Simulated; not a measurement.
# BP (honeycomb multilayer): band gap by G0W0 on PBE

Aim: the quasiparticle gap of BP (honeycomb multilayer), starting from PBE.

Program: an electronic-structure code. Level of theory: PBE, then G0W0 on it, plane waves, PAW. Results are calculated unless marked as measured.

## Step 1: Starting point

The cell holds 4 atoms: 2 B and 2 P. Its edges and angles: a = 3.203 Å, b = 3.203 Å, c = 31.000 Å, α = 90.0°, β = 90.0°, γ = 120.0°. Regions: layer 1 (BP-hc), 2 atoms (1 B and 1 P); layer 2 (BP-hc), 2 atoms (1 B and 1 P). Vacuum lies along c.

The structure was relaxed with PBE-D3(BJ). The runs that relaxed it are not among those shown. The default PAW set here is soft_2. Its files were made with PBE. The Coulomb interaction is cut off across the vacuum.

## Step 2: The PBE band structure

Levels along a band path and on the mesh show where this functional puts the band edges.

This step: DFT, PBE, plane waves, PAW.

input.yaml reads:

```yaml
crystal:
  lattice:
    - [3.2029207231, 0.0, 0.0]
    - [-1.6014603616, 2.7738107125, 0.0]
    - [0.0, 0.0, 31.0]
  atoms:
    - { symbol: B, position: [0.3333333333, 0.6666666667, 0.4371964119] }
    - { symbol: P, position: [0.6666666667, 0.3333333333, 0.4372224637] }
    - { symbol: B, position: [0.6666666667, 0.3333333333, 0.5628035881] }
    - { symbol: P, position: [0.3333333333, 0.6666666667, 0.5627775363] }
  periodic: [true, true, false]
kpoints:
  mp_grid: { grid: [9, 9, 1] }
  band_path:
    path:
      - [0, 0, 0]
      - [0.5, 0, 0]
      - [0.3333333333333, 0.3333333333333, 0]
      - [0, 0, 0]
    npoints: 10
hamiltonian:
  xc: pbe
scf:
  occupations: { method: fermi_dirac, width: 0.02 }
  n_extra_bands: 5
output:
  eigenvalues: true
  write_density: true
  write_potential: true
  elf: true
  volumetric_format: npy
```

On the command line:

```
$ dft run input.yaml --threads 4 --pin off --max-ram 17510MiB --backend cpu --events-out ev --progress --plain --runs-dir out
```

Numbers of over 12 decimals in the logs are rounded to 6 here.

What it wrote:

```text
scf.n_extra_bands = 5 over 8 filled bands (N_el = 16.0): the run solves 13 bands
Engine: dft, aarch64-unknown-linux-gnu
Pseudopotentials: kind: paw
Pseudopotential: B, paw, valence charge 3, recommended cutoff 420 eV (normal), B.paw
Pseudopotential: P, paw, valence charge 5, recommended cutoff 420 eV (normal), P.paw
Functional definition: PBE
  parameter kappa = 0.804
  parameter beta = 0.066725
  exchange = pbe_x(kappa = kappa, mu = beta*pi^2/3)
  correlation = pbe_c(beta = beta)
Crystal: 4 atoms, lattice volume = 275.413 Å³
Basis set: ecut = 420 eV, 5455 PW (Γ)
Bands: 13, of which v1, the nominal top of the filled ones, is band 8 counted from 1 (7 counted from 0)
Symmetry: 12 space group operations
Space group: P-3m1 (ITA 164), of the structure as read, at distance tolerance 6.5e-5 Å
k-points: 12 of 81
Non-local potential: B, projectors of the file, l = 0: 2, l = 1: 2, l = 2: 1
Non-local potential: P, projectors of the file, l = 0: 2, l = 1: 2, l = 2: 2
PAW form: soft (Blöchl's): semilocal exchange-correlation on the pseudo side does not see the compensation charge
PAW one-centre angular grid: B, 110 points (default); XC on 64 Gauss nodes
PAW one-centre angular grid: P, 110 points (default); XC on 64 Gauss nodes
Initial density: superposition of atomic densities (neutral atoms: chi_scale 0, normalization atom), corrected by the library's trained network
Initial wavefunctions: pseudopotential atomic-orbital guess
Functional: x = pbe(κ = 0.804, μ = 0.219515), c = pbe(β = 0.066725)
SCF iter   1: F=—  HF=-1823.333377 eV  |F-HF|=—  |Δ(HF+E_count)|=         —  Δρ=1.27e-3  dr2=1.04e-2  ethr=1.77e-3  ⟨swp⟩=11.8  Hψ=1694  notcnv=0
preconditioner: auto → none  [insulator: Δε(μ)=1.114 eV  Ē_g=10.270 eV  σ=0.020 eV  W_gap=1.00  n_scr=16 (ndim 8)  ℏωp=9.0 eV  f_vac=0.723  D(μ)=0.00/eV (n_scr^D=0)  ε∞_Penn≈1.8]
SCF iter   2: F=—  HF=-1823.333487 eV  |F-HF|=—  |Δ(HF+E_count)|=   1.10e-4  Δρ=7.59e-4  dr2=5.75e-3  ethr=6.52e-5  ⟨swp⟩=4.8  Hψ=537  notcnv=0  defer=11
SCF iter   3: F=—  HF=-1823.332470 eV  |F-HF|=—  |Δ(HF+E_count)|=   1.02e-3  Δρ=3.36e-4  dr2=4.16e-4  ethr=3.60e-5  ⟨swp⟩=3.2  Hψ=274  notcnv=0  defer=11
SCF iter   4: F=—  HF=-1823.332648 eV  |F-HF|=—  |Δ(HF+E_count)|=   1.79e-4  Δρ=1.34e-4  dr2=3.32e-5  ethr=2.60e-6  ⟨swp⟩=3.8  Hψ=320  notcnv=0  defer=11
SCF iter   5: F=—  HF=-1823.332717 eV  |F-HF|=—  |Δ(HF+E_count)|=   6.86e-5  Δρ=2.70e-5  dr2=1.21e-6  ethr=2.07e-7  ⟨swp⟩=2.4  Hψ=285  notcnv=0  defer=11
SCF iter   6: F=—  HF=-1823.332723 eV  |F-HF|=—  |Δ(HF+E_count)|=   5.91e-6  Δρ=8.88e-6  dr2=3.29e-7  ethr=7.59e-9  ⟨swp⟩=3.1  Hψ=327  notcnv=0  defer=11
SCF iter   7: F=-1823.332723 eV  HF=-1823.332723 eV  |F-HF|=3.68e-8  |Δ(HF+E_count)|=   1.45e-7  Δρ=2.04e-6  dr2=1.71e-8  ethr=6.25e-10  ⟨swp⟩=11.2  Hψ=835  notcnv=0
SCF 1 converged in 7 iterations: F = -1823.332723 eV  dr2 = 1.71e-8
  greatest PAW one-centre occupation: 0.777 electrons in one spin orbital (limit 2), on the P atom at site 3 (counted from 0), in its partial waves of l = 0
NSCF: frozen V_eff on 31 k-points
WARN: The output density's exchange-correlation potential varies sharply where the density is thin. Do not read a vacuum level from v_tot or v_xc, or from such a field of the output density. On a cell that repeats whose density bears no net charge and no dipole along the vacuum's axis use v_es (v_loc + v_h of the components); under efield.dipole_correction with no amplitude use v_es + v_field, which holds any externa [...]
SCF converged after 7 iterations
Free energy (F): -1823.332723 eV
Harris-Foulkes:  -1823.332723 eV  (|F-HF|=3.68e-8)
Internal energy: -1823.332723 eV  (E = F + TS)
E sigma→0 (E₀):  -1823.332723 eV
Fermi energy:    -4.704630 eV
--- Per-component energies (eV) ---
  E_band       = -178.873855
  E_kinetic    = 237.911362
  E_local      = -14475.783940  (includes V_loc(G=0)·N_el)
  E_nonlocal   = 92.067168
  E_hartree    = 7091.988831
  E_xc         = -186.395624
  E_vxc        = -196.349289  (∫ρ·V_xc dr)
  E_paw        = -1296.234257  (= ΣΔE_a)
  E_vpaw       = -20.688180  (= ΣTr[D̂ρ^β])
  E_aug_tail   = 0.000001  (compensation charges beyond the density's cutoff)
  E_ewald      = 6713.113737
  E_smearing   = -0.000000  (= −TS)
  E_closure    = -0.000000  (closes the sum)
  Σ components = -1823.332723   (vs F -1823.332723, Δ=0.00e0)
--- Band table (eV; the first three rows and the last of 12) ---
  k-point 0: bands = [... 4 lower, -6.8126, -6.8126, -6.7785, -6.7785, -1.4223 (-1.4224°), -0.6655, -0.4985, -0.4985, ... 1 higher]
  k-point 1: bands = [... 4 lower, -7.7257, -7.6769, -7.1609, -7.1235, -1.2367 (-1.2367°), -0.8342 (-0.8342°), -0.7317 (-0.7318°), -0.3972, ... 1 higher]
  k-point 2: bands = [... 4 lower, -8.9579, -8.0560, -7.8500, -7.8078, -1.4968, -1.3724, -0.4527 (-0.4528°), 0.2345, ... 1 higher]
  k-point 11: bands = [... 4 lower, -11.4886, -11.4025, -5.2756, -5.2756, -4.1287, -4.1287, 0.5594, 1.9124, ... 1 higher]
  ° read free of the cell's end (the report's vacuum.weakly_bound_levels)
```

Elapsed: 1.9 s, on 4 threads of Arm Neoverse V2, shared host; peak memory 0.51 GiB.

Numbers from this step:

```
filled bands                    : 8
gap                             : 0.8759 eV
valence top at                  : k = (0.350, 0.300, 0.000)
conduction bottom at            : k = (0.367, 0.267, 0.000)
least direct gap                : 0.8881 eV
cell height                     : 31 Å
thickness between outer atoms   : 3.894 Å
ionisation potential (top face) : 5.149 eV
electron affinity (top face)    : 4.273 eV
```

Over mesh and path the gap is 0.876 eV, from k = (0.350, 0.300, 0.000) to k = (0.367, 0.267, 0.000). The least direct gap found is 0.888 eV, at k = (0.367, 0.267, 0.000). On the 9×9×1 mesh alone the same run gives 1.147 eV, so that mesh misses an edge of PBE: 1.147 − 0.876 = +0.271 eV. The program's warnings for this run: xc potential rough in thin density.

The electronic bands at the labelled points (eV, zero at the top of the highest nominally filled band; v1 is the highest filled band, c1 the lowest empty one):

```tsv
point	v4	v3	v2	v1	c1	c2	c3	c4
Γ	-1.66	-1.66	-1.63	-1.63	3.73	4.48	4.65	4.65
halfway	-3.60	-2.87	-2.83	-2.70	3.51	3.64	4.83	4.92
M	-3.67	-3.62	-1.43	-0.69	1.06	1.89	2.79	2.96
halfway	-5.05	-4.98	-1.08	-0.38	1.02	1.77	4.79	4.94
K	-6.34	-6.25	-0.13	-0.13	1.02	1.02	5.71	7.06
halfway	-3.83	-3.77	-3.26	-2.38	4.25	4.76	4.93	4.97
Γ	-1.66	-1.66	-1.63	-1.63	3.73	4.48	4.65	4.65
```

Valence density in the ca plane at fractional y = 0.333, with atoms of P and B within 0.2 Å of it. It is the smooth field of the valence electrons, not physical close to the nuclei.

Values in e/Å³, 5 rows by 16 columns, each cell a mean:
```
0.00 0.00 0.00 0.00 0.00 0.00 0.04 0.42 0.63 0.16 0.04 0.39 0.56 0.08 0.00 0.00
0.00 0.00 0.00 0.00 0.00 0.00 0.05 0.44 0.35 0.23 0.05 0.39 0.47 0.09 0.00 0.00
0.00 0.00 0.00 0.00 0.00 0.00 0.04 0.42 0.63 0.16 0.04 0.40 0.57 0.08 0.00 0.00
0.00 0.00 0.00 0.00 0.00 0.00 0.02 0.22 0.40 0.08 0.04 0.30 0.40 0.07 0.00 0.00
0.00 0.00 0.00 0.00 0.00 0.00 0.02 0.22 0.38 0.08 0.04 0.29 0.40 0.07 0.00 0.00
```
Columns run along c (16.0 Å, from fractional 0.18 to 0.70 of the cell), rows up along a (3.2 Å). Atoms in or near the plane, at fractional coordinates: P at (0.44, 0.67), B at (0.56, 0.67).

Electrostatic potential energy in the ca plane at fractional y = 0.333, with atoms of P and B within 0.2 Å of it. With pseudopotentials it is smooth inside the atoms' cores, unlike the true potential.

Ten even steps from '0' (-53 eV) to '9' (0 eV), each cell a mean:
```
99999999999999999999864579999998767899999999
99999999999999999999610048999997213799999999
99999999999999999998500027999996001799999999
99999999999999999999610048999997314899999999
99999999999999999999865689999998778999999999
99999999999999999999988899999998878999999999
99999999999999999999988899999998777899999999
99999999999999999999988899999998878999999999
```
Columns run along c (16.0 Å, from fractional 0.18 to 0.70 of the cell; values clipped at the 3rd and 97th percentile), rows up along a (3.2 Å). Atoms in or near the plane, at fractional coordinates: P at (0.44, 0.67), B at (0.56, 0.67).

## Step 3: One-shot GW

G0W0 replaces the xc potential by a self-energy built once from the orbitals of the start. Levels are corrected in the window of bands that the input names, at points of the mesh.

This step: G0W0 on PBE, plane waves, PAW.

input.yaml, the sections that differ from step 2:

```yaml
kpoints:
  mp_grid: { grid: [6, 6, 1] }
scf:
  occupations: { method: fixed }
  convergence: { dr2_threshold: 1.0e-10 }
gw:
  n_empty_bands: 327
  ecut_chi: 65.0
  qp_bands: [v2, c2]
  qp_kpoints: band_edges
  screening: { model: contour_deformation }
# crystal, hamiltonian: as in step 2
# output: removed
```

What it wrote:

```text
[...]
Crystal: 4 atoms, lattice volume = 275.413 Å³
Basis set: ecut = 420 eV, 5455 PW (Γ)
Bands: 12, of which v1, the nominal top of the filled ones, is band 8 counted from 1 (7 counted from 0)
[... 1 set-up line as in the run before ...]
[...]
k-points: 7 of 36
[...]
SCF iter   1: F=—  HF=-1823.326083 eV  |F-HF|=—  |Δ(HF+E_count)|=         —  Δρ=1.24e-3  dr2=9.37e-3  ethr=1.77e-3  ⟨swp⟩=8.0  Hψ=688  notcnv=0  defer=11
[...]
SCF iter   8: F=-1823.325831 eV  HF=-1823.325831 eV  |F-HF|=1.13e-9  |Δ(HF+E_count)|=   3.44e-8  Δρ=1.85e-7  dr2=6.58e-11  ethr=1.00e-12  ⟨swp⟩=12.6  Hψ=838  notcnv=0
SCF 1 converged in 8 iterations: F = -1823.325831 eV  dr2 = 6.58e-11
[...]
NSCF: frozen V_eff on 7 k-points
G₀W₀ screening: q 1/7
[... further progress lines ...]
SCF converged after 8 iterations
Free energy (F): -1823.325831 eV
[...]
Internal energy: -1823.325831 eV  (E = F + TS)
E sigma→0 (E₀):  -1823.325831 eV
Fermi energy:    -5.269146 eV
[...]
--- Band table (eV; the first three rows and the last of 7) ---
  k-point 0: bands = [... 4 lower, -6.8072, -6.8072, -6.7732, -6.7732, -1.4191 (-1.4192°), -0.6628, -0.4934, -0.4934]
  k-point 1: bands = [... 4 lower, -8.5628, -8.3933, -7.4914, -7.4515, -1.2181 (-1.2181°), -1.0917 (-1.0916°), -0.7755, -0.1126]
  k-point 2: bands = [... 4 lower, -8.4438, -8.3985, -7.9735, -7.1117, -2.0396, -1.9479, -1.8675, -1.2302]
  k-point 6: bands = [... 4 lower, -11.4833, -11.3973, -5.2691, -5.2691, -4.1230, -4.1230, 0.5666, 1.9162]
  ° read free of the cell's end (the report's vacuum.weakly_bound_levels)
--- G₀W₀: contour deformation, 6 samples at zero and on the imaginary axis and 1 off it, 36 q-points, 327 empty bands' worth ---
  eigenvalues of the whole cell's RPA ε∞ on this k-mesh (on a slab, of 1 + 4πα/V) = 1.1861, 4.8918, 4.8918; static W/v taken at q = 0 is 0.406496
  bands read: the sum over 335 bands ends inside a degenerate multiplet in 1 slot, whose members it reads at an even weight; the widest, k=6: bands 335 to 336 (counted from 1) at 1/2 each
  gw.qp_kpoints: band_edges: 5 of 7 stored k-points solved, in 2 passes; an edge of the gap read off the rows below is read off those points alone
    valence top: of the k-points left out ik 2 came nearest to being solved in a further pass, in band 8 (counted from 1, as in the quasiparticle table): it holds the edge there only if its correction is more favourable than any solved in that band by at least 1.843 eV; those differ by 0.069 eV
    conduction bottom: of the k-points left out ik 2 came nearest to being solved in a further pass, in band 10 (counted from 1, as in the quasiparticle table): it holds the edge there only if its correction is more favourable than any solved in that band by at least 1.833 eV; those differ by 0.635 eV
    ik  band        ε_KS         Σx   Σc(E_QP)       V_xc       Z   E_QP_lin       E_QP  E_QP is
     0     7     -6.7732   -17.7991     2.3555   -15.1861  0.6736    -7.0363    -7.0307  root
     0     8     -6.7732   -17.7991     2.3555   -15.1861  0.6736    -7.0363    -7.0307  root
     0     9     -1.4191    -2.4150    -2.9080    -5.3521  0.7465    -1.3901    -1.3901  root
     0    10     -0.6628    -1.2559    -2.1058    -3.3482  0.7607    -0.6762    -0.6762  root
     1     7     -7.4914   -17.7553     2.5724   -14.8975  0.6619    -7.7847    -7.7767  root
     1     8     -7.4515   -17.7846     2.5567   -14.9458  0.6635    -7.7413    -7.7337  root
     1     9     -1.2181    -6.7142    -4.3393   -11.6253  0.6798    -0.6100    -0.6463  root
     1    10     -1.0917    -7.3435    -4.5443   -12.5090  0.6698    -0.4217    -0.4705  root
     3     7     -6.5744   -13.5510     1.5598   -11.7045  0.6330    -6.8819    -6.8611  root
     3     8     -5.8366   -13.9358     1.1963   -12.4693  0.6651    -6.1128    -6.1067  root
     3     9     -4.0872    -6.9331    -3.2796   -10.5186  0.6880    -3.7739    -3.7813  root
     3    10     -3.2493    -7.4510    -3.6462   -11.4270  0.6283    -2.9042    -2.9195  root
     5     7     -6.7744   -13.3644     1.6207   -11.4739  0.6109    -7.0662    -7.0443  root
     5     8     -5.9857   -13.6614     1.1314   -12.2623  0.6633    -6.2594    -6.2533  root
     5     9     -3.4667    -7.3886    -3.4737   -11.2136  0.6744    -3.1039    -3.1155  root
     5    10     -2.7314    -7.7292    -3.9205   -11.9975  0.6275    -2.3478    -2.3836  root
     6     7     -5.2691   -13.1059     0.5248   -12.3679  0.6750    -5.4856    -5.4823  root
     6     8     -5.2691   -13.1059     0.5248   -12.3679  0.6750    -5.4856    -5.4823  root
     6     9     -4.1230    -8.1792    -2.9884   -11.4959  0.6764    -3.7860    -3.7947  root
     6    10     -4.1230    -8.1792    -2.9884   -11.4959  0.6764    -3.7860    -3.7947  root
```

Wall time 41 s (4 threads); peak memory 1.7 GiB; 2.6 min of CPU time.

This step gave:

```yaml
bands_summed: 335
plane_waves_in_the_screening_matrix: 329
q_points_in_the_mesh: 36
g0w0_gap_over_the_corrected_points: 1.688 eV
k_of_the_valence_top: 0.3333, 0.3333, 0
k_of_the_conduction_bottom: 0.3333, 0.3333, 0
starting_gap_on_the_mesh: 1.146 eV
z_at_the_valence_top: 0.6750
z_at_the_conduction_bottom: 0.6764
least_direct_g0w0_gap_over_the_corrected_points: 1.688 eV
```

Over 5 of 7 irreducible mesh points the G0W0 gap is 1.688 eV, direct, at k = (0.333, 0.333, 0.000). The PBE gap of this run on the mesh is 1.146 eV. The two states that bound the G0W0 gap lie that far apart at the start, so the correction of the gap is 1.688 − 1.146 = +0.542 eV. The start of this run differs from the step before in mesh (9×9×1 and 6×6×1).

Labels follow the order of the start: v1 is the top filled band, c1 the lowest empty one; levels that stay degenerate share a row, the window can cut a multiplet, doubted levels are not marked in this list, bands outside the window were not corrected, and the list may be a part of the corrected levels. The levels before and after the correction (eV, zero at the valence-band top of each column):

```tsv
	conduction bottom	valence top
Kohn-Sham	1.15	0.00
G0W0	1.69	0.00
```

```tsv
	level	occupation	energy (eV)
Kohn-Sham	(0.333 0.333 0) v2-v1	2	0.000
Kohn-Sham	(0.333 0.333 0) c1-c2	0	1.146
G0W0	(0.333 0.333 0) v2-v1	2	0.000
G0W0	(0.333 0.333 0) c1-c2	0	1.688
```

The parts of the quasiparticle energy for the two states that bound the G0W0 gap, in eV on the run's own scale (QP = start + Σx + Σc − Vxc, with Σc at the quasiparticle energy):

```tsv
edge	k	band	start	Σx	Σc	Vxc	Z	QP
valence top	(0.333, 0.333, 0.000)	7	−5.269	−13.106	0.525	−12.368	0.675	−5.482
conduction bottom	(0.333, 0.333, 0.000)	9	−4.123	−8.179	−2.988	−11.496	0.676	−3.795
```

## Step 4: Side by side

Each gap is the least one over the points named; times are wall times on shared hosts, not benchmarks. A G0W0 time includes the run's own self-consistent start. Rows marked * are further runs, not shown as steps, whose inputs differ from the G0W0 step on the same start in the columns given; solver thresholds can differ too.

```tsv
level	mesh	files, cutoff	bands summed, screening	points	gap (eV)	valence top	conduction bottom	least direct gap (eV)	time
PBE	9×9×1	soft_2 PAW, 420 eV	-	mesh and path	0.876	(0.350, 0.300, 0.000)	(0.367, 0.267, 0.000)	0.888	1.9 s
G0W0@PBE*	6×6×1	soft_2 PAW, 420 eV	143, 36 eV	5 of 7 irreducible mesh points	1.684	(0.333, 0.333, 0.000)	(0.000, -0.500, 0.000)	1.713	9.7 s
G0W0@PBE	6×6×1	soft_2 PAW, 420 eV	335, 65 eV	5 of 7 irreducible mesh points	1.688	(0.333, 0.333, 0.000)	(0.333, 0.333, 0.000)	1.688	41 s
```

## Step 5: Summary of results

* PBE gap over mesh and path: 0.876 eV, from k = (0.350, 0.300, 0.000) to k = (0.367, 0.267, 0.000)
* G0W0@PBE gap over 5 of 7 irreducible mesh points: 1.688 eV, direct, at k = (0.333, 0.333, 0.000)
* GW settings: 6×6×1 mesh, 327 empty bands, screening to 65 eV
* known limits: finite bands, screening cutoff and k mesh; no spin-orbit coupling in G0W0; screening cutoff under 40 eV in some runs

Over 5 of 7 irreducible mesh points the G0W0 gap is 1.688 eV, direct, at k = (0.333, 0.333, 0.000). The PBE gap of this run on the mesh is 1.146 eV. The two states that bound the G0W0 gap lie that far apart at the start, so the correction of the gap is 1.688 − 1.146 = +0.542 eV. The valence state moves by −5.482 − (−5.269) = −0.213 eV and the conduction state by −3.795 − (−4.123) = +0.328 eV, on the run's own scale; how far single levels stand from their limit in bands is not shown. Over mesh and path, PBE puts the valence top at k = (0.350, 0.300, 0.000) and conduction bottom at k = (0.367, 0.267, 0.000), where no G0W0 correction was computed. The G0W0 gap over the whole zone is therefore not known from this run; at its settings it can only be equal to or under the 1.688 eV found, and no correction is carried over from another point. For the start itself the gap is 0.876 eV over mesh and path and 1.146 eV on the mesh of the G0W0 run, in runs that differ in mesh (9×9×1 and 6×6×1). From 143 bands and 36 eV to 335 bands and 65 eV the gap moves by 1.688 − 1.684 = +0.004 eV; bands and screening cutoff rise together, so their parts are not told apart. The states that bound the gap change along the series, so no limit is drawn and it is not known. The G0W0 runs are scalar-relativistic. No pair of G0W0 runs that differ in the mesh alone is shown (6×6×1 is a supercell whose nearest images lie 19 Å apart), so the error from the mesh is not known here. G0W0 is shown with one set of atomic data (soft_2 PAW), so the error from the files is not known here. A screening cutoff under 40 eV is crude: G0W0@PBE with 143 bands at 36 eV.

[Paths, hosts, dates, memory and timing lines, banners, echoed tables and standing remarks are left out of the program output.]

[Logs are printed without paths, hosts, clocks, repeated set-up lines and the standing remarks that a program may print on its own settings, such as how far it seeks lower states.]

[Runs of the session that timed out or met a known fault of the program may be left out.]

[Cells called generated may have been cut or substituted from an entry of the Crystallography Open Database or the Materials Project.]

[Hosts, paths, dates, database ids (printed as entryN), source tags and the programs' standing remarks are cut or masked in the printed files.]
